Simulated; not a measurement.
# Quasiparticle gap of MoSSe/MoSSe/MoSSe (multilayer of trigonal-prismatic sheets)

How far does one-shot GW move the PBE gap of MoSSe/MoSSe/MoSSe (multilayer of trigonal-prismatic sheets)?

Main program and level: unnamed code; PBE, then G0W0 on it, plane waves, PAW.

Most raw output is cut from this account.

In doubt: masses and optical values from hybrid runs of this build are listed as unsure (in some of the runs), which bears on the screening that GW takes from such a start.

### Step 1. The starting structure

The cell holds 9 atoms: 3 Mo, 3 S and 3 Se. Cell: a = 3.213 Å, b = 3.213 Å, c = 54.500 Å, α = 90.0°, β = 90.0°, γ = 120.0°. Regions: layer 1 (MoSSe), 3 atoms (1 Mo, 1 S and 1 Se); layer 2 (MoSSe), 3 atoms (1 Mo, 1 S and 1 Se); layer 3 (MoSSe), 3 atoms (1 Mo, 1 S and 1 Se). Vacuum lies along c.

The structure was relaxed with PBE-D3(BJ). The runs that relaxed it are not among those shown. The Coulomb interaction is cut off across the vacuum.

### Step 2. The PBE band structure

Levels along a band path and on the mesh show where this functional puts the band edges.

This step: DFT, PBE, plane waves, PAW; PAW set soft_1.

File input.yaml:

```yaml
crystal:
  lattice:
    - [3.2134993904, 0.0, 0.0]
    - [-1.6067496952, 2.7829721071, 0.0]
    - [0.0, 0.0, 54.5]
  atoms:
    - { symbol: Mo, position: [0.3333333333, 0.6666666667, 0.3876923485] }
    - { symbol: S, position: [0.6666666667, 0.3333333333, 0.4158205254] }
    - { symbol: Se, position: [0.6666666667, 0.3333333333, 0.3563250647] }
    - { symbol: Mo, position: [0.6666666667, 0.3333333333, 0.5017292267] }
    - { symbol: S, position: [0.3333333333, 0.6666666667, 0.529844527] }
    - { symbol: Se, position: [0.3333333333, 0.6666666667, 0.4703934954] }
    - { symbol: Mo, position: [0.3333333333, 0.6666666667, 0.6155233242] }
    - { symbol: S, position: [0.6666666667, 0.3333333333, 0.6436749353] }
    - { symbol: Se, position: [0.6666666667, 0.3333333333, 0.5841645917] }
  periodic: [true, true, false]
kpoints:
  mp_grid: { grid: [9, 9, 1] }
  band_path:
    path:
      - [0, 0, 0]
      - [0.5, 0, 0]
      - [0.3333333333333, 0.3333333333333, 0]
      - [0, 0, 0]
    npoints: 10
hamiltonian:
  xc: pbe
  pseudopotentials: { kind: paw, paw: { folder: soft_1 } }
scf:
  occupations: { method: fermi_dirac, width: 0.02 }
  n_extra_bands: 7
output:
  eigenvalues: true
  write_density: true
  write_potential: true
  elf: true
  volumetric_format: npy
```

Run with:

```console
$ dft run input.yaml --threads 2 --pin off --max-ram 73728MiB --backend cuda --events-out ev --progress --plain --runs-dir out --devices 1 --max-vram 13GiB
```

Run time: 8.8 s. Hardware: 1 × NVIDIA H100 80GB HBM3 (shared by 6 runs) with 2 threads of AMD EPYC 7R13 (Zen 3), shared host; peak memory 1.2 GiB; 11 s of CPU time.

Numbers from this step:

```yaml
filled_bands: 54
gap: 0.2311 eV
valence_top_at: Γ
conduction_bottom_at: k = (0.167, 0.167, 0.000)
least_direct_gap: 0.4220 eV
cell_height: 54.5 Å
thickness_between_outer_atoms: 15.66 Å
ionisation_potential_top_face: 5.833 eV
electron_affinity_top_face: 5.602 eV
```

Over mesh and path the gap is 0.231 eV, from k = Γ to k = (0.167, 0.167, 0.000). The least direct gap found is 0.422 eV, at k = (0.333, 0.333, 0.000). The program's warnings for this run: xc potential rough in thin density.

The electronic bands at the labelled points (eV, zero at the top of the highest nominally filled band):

```tsv
point	band 51	band 52	band 53	band 54	band 55	band 56	band 57	band 58
Γ	-1.31	-1.00	-0.55	0.00	1.42	1.42	1.78	1.78
halfway	-1.68	-1.55	-1.39	-0.86	0.49	0.93	1.13	1.56
M	-1.52	-1.49	-0.85	-0.82	0.75	1.14	1.38	1.79
halfway	-2.09	-1.68	-1.06	-0.41	0.63	1.23	1.45	1.73
K	-2.30	-1.45	-0.83	-0.18	0.24	0.87	1.22	1.52
halfway	-1.93	-1.42	-1.34	-0.77	0.23	0.81	0.93	1.31
Γ	-1.31	-1.00	-0.55	0.00	1.42	1.42	1.78	1.78
```

ELF in the ca plane at fractional y = 0.333, with atoms of S and Se and Mo within 0.2 Å of it. It is the smooth field of the valence electrons, not physical close to the nuclei.

Ten even steps from '0' (0.00) to '9' (0.93), each cell a mean:
```
00000000000000247888776312488888301355533553
00000000000002479985367423674489710012236776
00000000000002579983146423660079810012247557
00000000000001478986467423685589710123336776
00000000000000146888776322478887301455533443
00000000000000001345543232235542014677753223
00000000000000000012221233112110016777764334
00000000000000012355653222235543014677752222
```
Columns run along c (16.0 Å, from fractional 0.23 to 0.52 of the cell), rows up along a (3.2 Å). Atoms in or near the plane, at fractional coordinates: S at (0.42, 0.67), Se at (0.36, 0.67), Mo at (0.50, 0.67).

Valence density in the ca plane at fractional y = 0.333, with atoms of S and Se and Mo within 0.2 Å of it. It is the smooth field of the valence electrons, not physical close to the nuclei.

Values in e/Å³, 5 rows by 16 columns, each cell a mean:
```
 0  0  0  0  0  0  1  3  0  0  1  0  0  0  1  3
 0  0  0  0  0  0  2 22  1  1  1  1  0  0  2  6
 0  0  0  0  0  0  1  3  0  0  1  0  0  0  1  3
 0  0  0  0  0  0  0  0  0  1  0  0  0  0  0  0
 0  0  0  0  0  0  0  0  0  0  0  0  0  0  0  0
```
Columns run along c (16.0 Å, from fractional 0.23 to 0.52 of the cell), rows up along a (3.2 Å). Atoms in or near the plane, at fractional coordinates: S at (0.42, 0.67), Se at (0.36, 0.67), Mo at (0.50, 0.67).

### Step 3. One-shot GW

G0W0 replaces the xc potential by a self-energy built once from the orbitals of the start. Levels are corrected in the window of bands that the input names, at points of the mesh.

This step: G0W0 on PBE, plane waves, PAW; PAW set soft_1.

input.yaml, the sections that differ from step 2:

```yaml
kpoints:
  mp_grid: { grid: [9, 9, 1] }
scf:
  occupations: { method: fixed }
  convergence: { dr2_threshold: 1.0e-10 }
gw:
  n_empty_bands: 648
  ecut_chi: 70.0
  qp_bands: [v3, c3]
  qp_kpoints: band_edges
  screening: { model: contour_deformation }
# crystal, hamiltonian: as in step 2
# output: removed
```

It took 4.9 min on 1 × NVIDIA H100 80GB HBM3 (shared by 6 runs) with 2 threads; peak memory 3.8 GiB; 6.9 min of CPU time.

This step gave:

```yaml
bands_summed: 702
plane_waves_in_the_screening_matrix: 639
q_points_in_the_mesh: 81
g0w0_gap_over_the_corrected_points: 0.7378 eV
k_of_the_valence_top: 0, 0, 0
k_of_the_conduction_bottom: 0.1111, 0.2222, 0
starting_gap_on_the_mesh: 0.2393 eV
z_at_the_valence_top: 0.7310
z_at_the_conduction_bottom: 0.7361
least_direct_g0w0_gap_over_the_corrected_points: 0.9499 eV
```

Over all 12 irreducible mesh points the G0W0 gap is 0.738 eV, from k = Γ to k = (0.111, 0.222, 0.000). The PBE gap of this run on the mesh is 0.239 eV. Other states bound it: the two that bound the G0W0 gap lie 0.294 eV apart in PBE, so state for state the correction is 0.738 − 0.294 = +0.444 eV, while gap against gap it is 0.738 − 0.239 = +0.499 eV. The start of this run differs from the step before in occupations. The program's warnings for this run: metallic iterate.

Labels follow the order of the start: v1 is the top filled band, c1 the lowest empty one; levels that stay degenerate share a row, the window can cut a multiplet, doubted levels are not marked in this list, bands outside the window were not corrected, and the list may be a part of the corrected levels. Levels before and after the correction, in eV, zero at the valence-band top of each column:

```tsv
	conduction bottom	valence top
Kohn-Sham	0.24	0.00
G0W0	0.74	0.00
```

```tsv
	level	occupation	energy (eV)
Kohn-Sham	Γ v3	2	-1.001
Kohn-Sham	Γ v2	2	-0.553
Kohn-Sham	Γ v1	2	0.000
Kohn-Sham	Γ c1-c2	0	1.422
Kohn-Sham	Γ c3	0	1.780
Kohn-Sham	(0.111 0.222 0) v3	2	-1.527
Kohn-Sham	(0.111 0.222 0) v2	2	-1.392
Kohn-Sham	(0.111 0.222 0) v1	2	-0.821
Kohn-Sham	(0.111 0.222 0) c1	0	0.294
Kohn-Sham	(0.111 0.222 0) c2	0	0.891
Kohn-Sham	(0.111 0.222 0) c3	0	0.929
G0W0	Γ v3	2	-1.156
G0W0	Γ v2	2	-0.616
G0W0	Γ v1	2	0.000
G0W0	Γ c1-c2	0	1.938
G0W0	Γ c3	0	2.206
G0W0	(0.111 0.222 0) v3	2	-1.663
G0W0	(0.111 0.222 0) v2	2	-1.576
G0W0	(0.111 0.222 0) v1	2	-0.890
G0W0	(0.111 0.222 0) c1	0	0.738
G0W0	(0.111 0.222 0) c2	0	1.412
G0W0	(0.111 0.222 0) c3	0	1.440
```

The parts of the quasiparticle energy for the two states that bound the G0W0 gap, in eV on the run's own scale (QP = start + Σx + Σc − Vxc, with Σc at the quasiparticle energy):

```tsv
edge	k	band	start	Σx	Σc	Vxc	Z	QP
valence top	Γ	54	−4.815	−19.240	0.800	−18.555	0.731	−4.699
conduction bottom	(0.111, 0.222, 0.000)	55	−4.521	−13.730	−3.594	−17.883	0.736	−3.961
```

### Step 4. Spin-orbit coupling

This run has two-component orbitals with spin-orbit coupling.

This step: DFT, PBE with spin-orbit coupling, plane waves, PAW; PAW set soft_1.

Edit input.yaml of step 3 so:

```diff
@@ -18,13 +18,19 @@
   mp_grid: { grid: [9, 9, 1] }
+  band_path:
+    path:
+      - [0.0, 0.0, 0.0]
+      - [0.5, 0.0, 0.0]
+      - [0.3333333333, 0.3333333333, 0.0]
+      - [0.1666666667, 0.1666666667, 0.0]
+    npoints: 1
 hamiltonian:
   xc: pbe
-  pseudopotentials: { kind: paw, paw: { folder: soft_1 } }
+  pseudopotentials: { kind: paw_fr, paw: { folder: soft_1 } }
 scf:
-  occupations: { method: fixed }
-  convergence: { dr2_threshold: 1.0e-10 }
-gw:
-  n_empty_bands: 648
-  ecut_chi: 70.0
-  qp_bands: [v3, c3]
-  qp_kpoints: band_edges
-  screening: { model: contour_deformation }
+  occupations: { method: fermi_dirac, width: 0.02 }
+  n_extra_bands: 14
+magnetization:
+  noncollinear: true
+  spin_orbit: true
+output:
+  eigenvalues: true
```

Run time: 16 s. Hardware: 1 × NVIDIA H100 80GB HBM3 (shared by 6 runs) with 2 threads; peak memory 1.2 GiB.

This step gave:

```
gap                             : 0.2146 eV
valence top at                  : Γ
conduction bottom at            : k = (0.167, 0.167, 0.000)
least direct gap                : 0.3288 eV
cell height                     : 54.5 Å
thickness between outer atoms   : 15.66 Å
ionisation potential (top face) : 5.825 eV
electron affinity (top face)    : 5.610 eV
```

Over mesh and listed points the gap is 0.215 eV, from k = Γ to k = (0.167, 0.167, 0.000). The least direct gap found is 0.329 eV, at k = (0.333, 0.333, 0.000). PBE+SOC against PBE: 0.215 − 0.231 = −0.016 eV, with the same mesh, set of files (read in its fully relativistic form for the spin-orbit run) and cutoff, and both edges at the same k points. The spin-orbit run sees mesh and listed points alone, so its gap is an upper bound: the coupling can move an edge off these points, the more so as this crystal has no centre of inversion, and the change over the zone, its sign included where it is small, is not known.

### Step 5. The runs together

Each gap is the least one over the points named; times are wall times on shared hosts, not benchmarks. A G0W0 time includes the run's own self-consistent start. Runs with listed points see these and the mesh alone, so an edge that moves elsewhere is missed. Rows marked * are further runs, not shown as steps, whose inputs differ from the G0W0 step on the same start in the columns given; solver thresholds can differ too.

```tsv
level	mesh	files, cutoff	bands summed, screening	points	gap (eV)	valence top	conduction bottom	least direct gap (eV)	time
PBE	9×9×1	soft_1 PAW, 420 eV	-	mesh and path	0.231	Γ	(0.167, 0.167, 0.000)	0.422	8.8 s
PBE+SOC	9×9×1	soft_1 PAW, 420 eV	-	mesh and listed points	0.215	Γ	(0.167, 0.167, 0.000)	0.329	16 s
G0W0@PBE*	9×9×1	soft_1 PAW, 420 eV	313, 38 eV	all 12 irreducible mesh points	0.692	Γ	(0.111, 0.222, 0.000)	0.964	55 s
G0W0@PBE	9×9×1	soft_1 PAW, 420 eV	702, 70 eV	all 12 irreducible mesh points	0.738	Γ	(0.111, 0.222, 0.000)	0.950	4.9 min
```

### Step 6. Results

```json
{
  "PBE gap over mesh and path": "0.231 eV, from k = Γ to k = (0.167, 0.167, 0.000)",
  "G0W0@PBE gap over all 12 irreducible mesh points": "0.738 eV, from k = Γ to k = (0.111, 0.222, 0.000)",
  "PBE+SOC gap over mesh and listed points": "0.215 eV",
  "GW settings": "9×9×1 mesh, 648 empty bands, screening to 70 eV, PAW set soft_1 files",
  "known limits": "finite bands, screening cutoff and k mesh; no spin-orbit coupling in G0W0; screening cutoff under 40 eV in some runs"
}
```

What this shows: Over all 12 irreducible mesh points the G0W0 gap is 0.738 eV, from k = Γ to k = (0.111, 0.222, 0.000). The PBE gap of this run on the mesh is 0.239 eV. Other states bound it: the two that bound the G0W0 gap lie 0.294 eV apart in PBE, so state for state the correction is 0.738 − 0.294 = +0.444 eV, while gap against gap it is 0.738 − 0.239 = +0.499 eV. The valence state moves by −4.699 − (−4.815) = +0.116 eV and the conduction state by −3.961 − (−4.521) = +0.560 eV, on the run's own scale; with 313 bands the edge states move by +0.471 and +0.869 eV, so the split between the edges depends on the bands and cutoff. Over mesh and path, PBE puts the conduction bottom at k = (0.167, 0.167, 0.000), where no G0W0 correction was computed. The G0W0 gap over the whole zone is therefore not known from this run; at its settings it can only be equal to or under the 0.738 eV found, and no correction is carried over from another point. For the start itself the gap is 0.231 eV over mesh and path and 0.239 eV on the mesh of the G0W0 run, in runs that differ in occupations. From 313 bands and 38 eV to 702 bands and 70 eV the gap moves by 0.738 − 0.692 = +0.046 eV; bands and screening cutoff rise together, so their parts are not told apart. Two runs can't test a law of convergence, so the limit is not known. G0W0 on other starts in this series, not shown as steps and not all at these settings: 0.820 eV on HSE06 (9×9×1, soft_1 PAW, 355 bands, 42 eV). PBE+SOC against PBE: 0.215 − 0.231 = −0.016 eV, with the same mesh, set of files (read in its fully relativistic form for the spin-orbit run) and cutoff, and both edges at the same k points. The spin-orbit run sees mesh and listed points alone, so its gap is an upper bound: the coupling can move an edge off these points, the more so as this crystal has no centre of inversion, and the change over the zone, its sign included where it is small, is not known. What spin-orbit coupling does to the G0W0 levels was not computed, so no sum with the G0W0 gap is formed. For the G0W0 step: the program's warnings for this run: metallic iterate. For the further run with 313 bands on the 9×9×1 mesh, the program warns: metallic iterate. The G0W0 runs are scalar-relativistic. No pair of G0W0 runs that differ in the mesh alone is shown (9×9×1 is a supercell whose nearest images lie 29 Å apart), so the error from the mesh is not known here. G0W0 is shown with one set of atomic data (soft_1 PAW), so the error from the files is not known here. A screening cutoff under 40 eV is crude: G0W0@PBE with 313 bands at 38 eV.

[Paths, hosts, dates, memory and timing lines, banners, echoed tables and standing remarks are left out of the program output.]

[Logs are printed without paths, hosts, clocks, repeated set-up lines and the standing remarks that a program may print on its own settings, such as how far it seeks lower states.]

[Runs of the session that timed out or met a known fault of the program may be left out.]

[Cells called generated may have been cut or substituted from an entry of the Crystallography Open Database or the Materials Project.]

[Hosts, paths, dates, database ids (printed as entryN), source tags and the programs' standing remarks are cut or masked in the printed files.]
